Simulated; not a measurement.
# Effective band structure of SrSn7Te8 (Sn on 88 % of the Sr sites, one arrangement), part 3 of 3

How much of the parent's band structure survives the second element in SrSn7Te8 (Sn on 88 % of the Sr sites, one arrangement)? Spin–orbit coupling is left out of the bands unless a step names it.

DFT, PBE, plane-wave PAW, default files, scalar-relativistic.

So far. Step 3 (Unfolding onto the small cell): The largest force component on a free atom is 0.018 eV/Å, so the atoms are at rest for these settings too. At the Fermi level the DOS is 0.93 states/eV a cell, a small value.

The structure was built from a prototype and need not be the compound's stable phase.

## (4) Before relaxation

The unrelaxed cell shows how much of the result comes from relaxation.

input.yaml

```yaml
crystal:
  lattice:
    - [0.0, -6.3227375, -6.3227375]
    - [6.3227375, 6.3227375, 0.0]
    - [6.3227375, 0.0, 6.3227375]
  atoms:
    - { symbol: Te, position: [0.25, 0.25, 0.25] }
    - { symbol: Te, position: [0.25, 0.75, 0.25] }
    - { symbol: Te, position: [0.25, 0.25, 0.75] }
    - { symbol: Te, position: [0.25, 0.75, 0.75] }
    - { symbol: Te, position: [0.75, 0.25, 0.25] }
    - { symbol: Te, position: [0.75, 0.75, 0.25] }
    - { symbol: Te, position: [0.75, 0.25, 0.75] }
    - { symbol: Te, position: [0.75, 0.75, 0.75] }
    - { symbol: Sn, position: [0.5, 0.0, 0.0] }
    - { symbol: Sn, position: [0.5, 0.5, 0.0] }
    - { symbol: Sr, position: [0.5, 0.0, 0.5] }
    - { symbol: Sn, position: [0.5, 0.5, 0.5] }
    - { symbol: Sn, position: [0.0, 0.0, 0.0] }
    - { symbol: Sn, position: [0.0, 0.5, 0.0] }
    - { symbol: Sn, position: [0.0, 0.0, 0.5] }
    - { symbol: Sn, position: [0.0, 0.5, 0.5] }
kpoints:
  mp_grid: { grid: [4, 4, 4] }
scf:
  occupations: { method: fermi_dirac, width: 0.02 }
  n_extra_bands: 25
hamiltonian:
  xc: pbe
  pseudopotentials: { kind: paw }
output:
  forces: true
  stress: true
  dos:
    projected: true
    de: 0.05
    e_range: [-30, 12]
    method: { smearing: { sigma: 0.1, scheme: gaussian } }
  eigenstates:
    kpoints:
      - [0.0, 0.0, 0.0]
      - [-0.1, 0.1, 0.0]
      - [-0.2, 0.2, 0.0]
      - [-0.3, 0.3, 0.0]
      - [-0.4, 0.4, 0.0]
      - [-0.5, 0.5, 0.0]
      # [... 31 more points ...]
      - [0.0, 0.25, 0.25]
      - [0.0, 0.125, 0.125]
    e_range: [-7.0, 6.0]
    unfold: { supercell_matrix: [[-2, 0, 0], [0, 0, 2], [0, 2, 0]] }
```

The run is started by

```console
dft run input.yaml --threads 8 --pin off --max-ram 20480MiB --backend cpu --events-out ev --progress --plain --runs-dir out
```

Numbers of over 12 decimals in the logs are rounded to 6 here.

The program printed:

```text
[...]
Crystal: 16 atoms, lattice volume = 505.528 Å³
Basis set: ecut = 420 eV, 9841 PW (Γ), exchange–correlation on 120×120×120 points (8 copies of the dense FFT grid, shifted against one another)
Bands: 143, of which v1, the nominal top of the filled ones, is band 118 counted from 1 (117 counted from 0)
Symmetry: 48 space group operations
[...]
k-points: 8 of 64
[...]
SCF iter   1: F=—  HF=-101560.281059 eV  |F-HF|=—  |Δ(HF+E_count)|=         —  Δρ=9.60e-4  dr2=1.25e-2  ethr=1.77e-3  ⟨swp⟩=7.8  Hψ=4945  notcnv=0  defer=26
[...]
SCF iter   8: F=-101560.269828 eV  HF=-101560.269828 eV  |F-HF|=1.63e-8  |Δ(HF+E_count)|=   2.12e-7  Δρ=2.67e-6  dr2=6.26e-8  ethr=4.24e-11  ⟨swp⟩=12.0  Hψ=7095  notcnv=0
SCF 1 converged in 8 iterations: F = -101560.269828 eV  dr2 = 6.26e-8
[...]
SCF converged after 8 iterations
Free energy (F): -101560.269828 eV
[...]
Internal energy: -101560.268268 eV  (E = F + TS)
E sigma→0 (E₀):  -101560.269048 eV
Entropy (-TS):   -0.001560 eV (-0.097 meV/atom)
Fermi energy:    9.571031 eV
[...]
--- Forces (eV/Å), atoms counted from 1 ---
  atom   1  Te     0.00000000     0.34359540    -0.00000000
  atom   2  Te    -0.34359540     0.00000000     0.00000000
  atom   3  Te    -0.00000000     0.00000000     0.00000000
  atom   4  Te    -0.00000000    -0.00000000     0.34359540
  atom   5  Te     0.00000000    -0.00000000    -0.34359540
  atom   6  Te     0.00000000    -0.00000000    -0.00000000
  atom   7  Te     0.34359540    -0.00000000     0.00000000
  atom   8  Te    -0.00000000    -0.34359540     0.00000000
  atom   9  Sn     0.00000000     0.00000000    -0.00000000
  atom  10  Sn     0.00000000     0.00000000     0.00000000
  atom  11  Sr     0.00000000     0.00000000    -0.00000000
  atom  12  Sn     0.00000000     0.00000000     0.00000000
  atom  13  Sn     0.00000000    -0.00000000     0.00000000
  atom  14  Sn     0.00000000    -0.00000000    -0.00000000
  atom  15  Sn     0.00000000     0.00000000     0.00000000
  atom  16  Sn     0.00000000     0.00000000     0.00000000
  max |Σ_I F_I| component: 2.77e-16 eV/Å
--- Stress (GPa, compression-positive) ---
        2.974001      -0.000000      -0.000000
       -0.000000       2.974001       0.000000
       -0.000000       0.000000       2.974001
  P = ⅓ Tr σ = 2.9740 GPa (29.740 kbar)
--- Band table (eV; the first three rows and the last of 8) ---
  k-point 0: bands = [... 114 lower, 7.8001, 9.5437, 9.5437, 9.5437, 9.5671, 9.6489, 9.6489, 9.6489, ... 21 higher]
  k-point 1: bands = [... 114 lower, 8.2337, 8.2337, 8.4004, 8.9007, 10.3622, 10.3922, 10.3922, 10.6409, ... 21 higher]
  k-point 2: bands = [... 114 lower, 7.9118, 7.9118, 8.1879, 8.9967, 10.5522, 10.9498, 10.9498, 11.4580, ... 21 higher]
  k-point 7: bands = [... 114 lower, 8.3932, 8.4677, 8.6514, 8.6514, 10.2296, 10.3068, 10.7139, 10.7139, ... 21 higher]
```

The job ended after 20 s (8 threads of Intel Xeon at 2.60GHz (Ice Lake), shared host; peak memory 3.9 GiB).

Numbers from this step:

```
free energy             : -101560.2698 eV
energy at zero smearing : -101560.2690 eV
smearing term TS        : 0.001560 eV
Fermi energy            : 9.571 eV
pressure                : 2.974 GPa
DOS at the Fermi level  : 0.862 states/eV/cell
```

A(k,E), total over k along the path and E. Zero: Fermi level.

Ten even steps from '0' (0.01 eV⁻¹) to '9' (3.41 eV⁻¹), each cell a mean:
```
975433111210022379510000020011
223221001221011232410000111110
011220001341011210130000210120
122331002213111311131001200121
221223332012101222333112200113
012100000001214210125202111100
001000000000243000013623112000
000000000000021000000374210000
000000000000010000000142000000
001000000000122100012212111000
022100000000111210112111222100
321100000001233344444342000100
873210000012311468555555100000
125430000222102322221112200010
001464222332112000000001210012
000134555220121000000000220025
000012111001210000000000141221
000002100012100000000000025300
210000222331000012100000002322
120000122000000011100000000012
002100000000000200010000000000
000211221000002000010000000012
```
Columns: k along the path (Å⁻¹) from 0 to 4.46 (not evenly spaced); rows upwards: E (eV) from -6.7 to 3.99.

Peaks of A(k,E) at the labelled points: for each region the eleven nearest the zero at most, each over 6 % of that point's highest, and the highest may be left out; weight and spread sum the levels within three half widths or 0.3 eV, so near peaks share levels. Peaks of the spectral function:

| point | weight on | E (eV) | A (1/eV) | weight near the peak | rms spread of levels (eV) |
| --- | --- | --- | --- | --- | --- |
| Γ | total | -5.12 | 1.222 | 0.76 | 0.032 |
| Γ | total | -3.34 | 0.289 | 0.104 | 0.001 |
| Γ | total | -2 | 4.675 | 2.996 | 0.038 |
| Γ | total | 1.92 | 1.34 | 0.824 | 0.046 |
| X | total | -6.48 | 1.125 | 0.666 | 0 |
| X | total | -5.34 | 1.68 | 1.05 | 0.058 |
| X | total | -3.68 | 2.026 | 1.916 | 0.168 |
| X | total | -3.4 | 1.929 | 1.916 | 0.168 |
| X | total | -2.16 | 0.222 | 0.099 | 0.082 |
| X | total | 1.78 | 1.603 | 1.046 | 0.053 |
| X | total | 3.84 | 0.658 | 0.451 | 0.123 |
| U | total | -4.98 | 1.543 | 0.976 | 0.104 |
| U | total | -3.58 | 0.859 | 1.086 | 0.258 |
| U | total | -3.06 | 1.456 | 1.785 | 0.376 |
| U | total | -2.58 | 1.133 | 1.431 | 0.268 |
| U | total | -1.64 | 0.353 | 0.203 | 0.2 |
| U | total | 2.8 | 2.228 | 1.704 | 0.194 |
| U | total | 3.64 | 0.789 | 0.759 | 0.308 |
| K | total | -4.98 | 1.543 | 0.976 | 0.104 |
| K | total | -3.58 | 0.859 | 1.086 | 0.258 |
| K | total | -3.06 | 1.456 | 1.785 | 0.376 |
| K | total | -2.58 | 1.133 | 1.431 | 0.268 |
| K | total | -1.64 | 0.353 | 0.203 | 0.2 |
| K | total | 2.8 | 2.228 | 1.704 | 0.194 |
| K | total | 3.64 | 0.789 | 0.759 | 0.308 |
| L | total | -1.8 | 2.645 | 2.177 | 0.178 |
| L | total | 0.04 | 3.175 | 2.983 | 0.173 |
| L | total | 0.32 | 2.822 | 2.983 | 0.173 |
| L | total | 1.92 | 0.854 | 0.509 | 0.047 |
| W | total | -4.76 | 1.997 | 1.91 | 0.168 |
| W | total | -4.48 | 1.911 | 1.914 | 0.17 |
| W | total | -3.34 | 0.266 | 0.111 | 0.042 |
| W | total | -0.84 | 1.043 | 0.899 | 0.15 |
| W | total | 0.82 | 0.881 | 0.834 | 0.275 |
| W | total | 1.38 | 0.624 | 0.819 | 0.283 |
| W | total | 2.4 | 0.239 | 0.168 | 0.304 |
| W | total | 3.3 | 0.736 | 0.475 | 0.141 |

Simulated valence spectra by photon energy, shown to 13 eV, since a deeper line would dwarf them at some energies; the 100 % can be that line's tail at the edge; this run's widths, added to any smearing of the DOS itself: Gaussian 0.1 eV, Lorentzian 0.2 eV plus 0.03 an eV of depth. Intensity against binding energy, zero at the Fermi level; values in % of the maximum within 13 eV:

| binding energy (eV) | 21.2 eV | 40.8 eV | 1486.7 eV | 5414.7 eV |
| --- | --- | --- | --- | --- |
| -1.0 | 1.36 | 2.18 | 2.04 | 1.21 |
| -0.5 | 2.11 | 3.00 | 2.81 | 1.78 |
| 0.0 | 4.90 | 6.08 | 5.81 | 4.12 |
| 0.5 | 23.3 | 25.9 | 25.0 | 19.1 |
| 1.0 | 51.1 | 54.6 | 51.1 | 38.8 |
| 1.5 | 58.7 | 61.1 | 55.8 | 41.3 |
| 2.0 | 75.2 | 74.7 | 64.3 | 45.6 |
| 2.5 | 97.8 | 97.8 | 85.6 | 61.2 |
| 3.0 | 79.2 | 78.9 | 68.7 | 48.4 |
| 3.5 | 77.9 | 77.7 | 68.2 | 48.1 |
| 4.0 | 59.9 | 60.3 | 53.3 | 37.5 |
| 4.5 | 41.7 | 42.8 | 38.4 | 27.1 |
| 5.0 | 23.9 | 25.6 | 23.8 | 16.9 |
| 5.5 | 7.84 | 10.7 | 11.9 | 9.09 |
| 6.0 | 5.21 | 9.71 | 13.3 | 11.3 |
| 6.5 | 7.86 | 16.6 | 26.0 | 23.8 |
| 7.0 | 13.4 | 28.4 | 45.6 | 42.7 |
| 7.5 | 20.4 | 40.4 | 63.1 | 59.0 |
| 8.0 | 12.2 | 23.4 | 34.4 | 31.1 |
| 8.5 | 3.48 | 8.47 | 11.6 | 9.60 |
| 9.0 | 1.47 | 5.49 | 7.30 | 5.48 |
| 9.5 | 0.939 | 5.24 | 7.28 | 5.44 |
| 10.0 | 0.746 | 6.15 | 9.65 | 7.78 |
| 10.5 | 0.836 | 9.79 | 18.9 | 17.1 |
| 11.0 | 2.08 | 29.3 | 69.3 | 68.8 |
| 11.5 | - | 37.2 | 86.9 | 86.3 |
| 12.0 | - | 22.5 | 48.2 | 46.3 |
| 12.5 | - | 13.1 | 24.1 | 21.5 |

Spectra as before, but with a recipe of its own (widths, and in some runs the light), which changes peak heights and what is resolved: Gaussian 0.1 eV, Lorentzian 0.2 eV plus 0.03 times the binding energy, linear light, analyser at 30°, Fermi edge at 300 K; some photon energies differ too.

Levels are drawn here with a half width of 0.2 eV, so heights of A(k,E) don't compare between steps with other widths.

Side by side:

| quantity | this run | base run | difference |
| --- | --- | --- | --- |
| DOS at the Fermi level (states/eV/cell) | 0.862 | 0.9274 | -0.0654 |

## (5) What came out

```
least gap of the main run, on its meshes and path                                                       : under 0.05 eV or none
weight of the stored levels near the edges (6 eV each way at most) held by levels of under half a state : 41 %, in 16.6 levels a point
strongest listed peak within 13 eV of the zero, at 1486.7 eV                                            : 2.5 eV binding, mostly Te 5p
strongest listed peak within 13 eV of the zero, at 21.2 eV                                              : 2.5 eV binding, mostly Te 5p
```

In words: In SrSn7Te8 (Sn on 88 % of the Sr sites, one arrangement), 34 % of the unfolded weight of the stored levels near the edges (6 eV each way at most) lies in levels of weight 0.8 or more, which follow one band of the small cell, and 41 % in levels under 0.5; close or degenerate levels can share a band's weight without a visible splitting, and the cell has no clear gap on its mesh. At 21.2 eV the valence spectrum has its highest listed peaks within 10.8 eV at 1.2 eV (Te 5p), 1.8 eV (Te 5p), 2.5 eV (Te 5p) and 3.3 eV (Te 5p). At 1486.7 eV the valence spectrum has its highest listed peaks within 13 eV at 1.2 eV (Te 5p), 1.8 eV (Te 5p), 2.5 eV (Te 5p), 3.3 eV (Te 5p) and 11.3 eV (Te 5s), and the deeper Sn 4d line at 21.9 eV is higher still (without the spin–orbit splitting that a measurement shows). The shell named is the one with most of the intensity, cross sections included, not always the one with most states there. In the main run, from 1486.7 eV towards hard X-rays the Te 5s share grows by 18 points, as its cross section falls more slowly with photon energy than those of the shells it gains on. Semilocal functionals put filled localised shells such as Sn 4d too near the top of the filled states. Spin–orbit coupling is left out, which matters for the heavy atoms here. Point labels of the unfolded spectra are those of the small cell's ideal zone; band tables of other cells use their own zones, and a strained cell shifts the points a little. One cell of 16 atoms and one direction of each star were sampled; over many such cells the split levels would merge into broadened bands.

[Logs are printed without paths, hosts, clocks, repeated set-up lines and the standing remarks that a program may print on its own settings, such as how far it seeks lower states.]

[Hosts, paths, dates, database ids (printed as entryN), source tags and the programs' standing remarks are cut or masked in the printed files.]

[Maps of the electrostatic potential energy from the program leave out the sawtooth potential of an applied field or a dipole correction, so their vacuum need not be flat; work functions include it.]
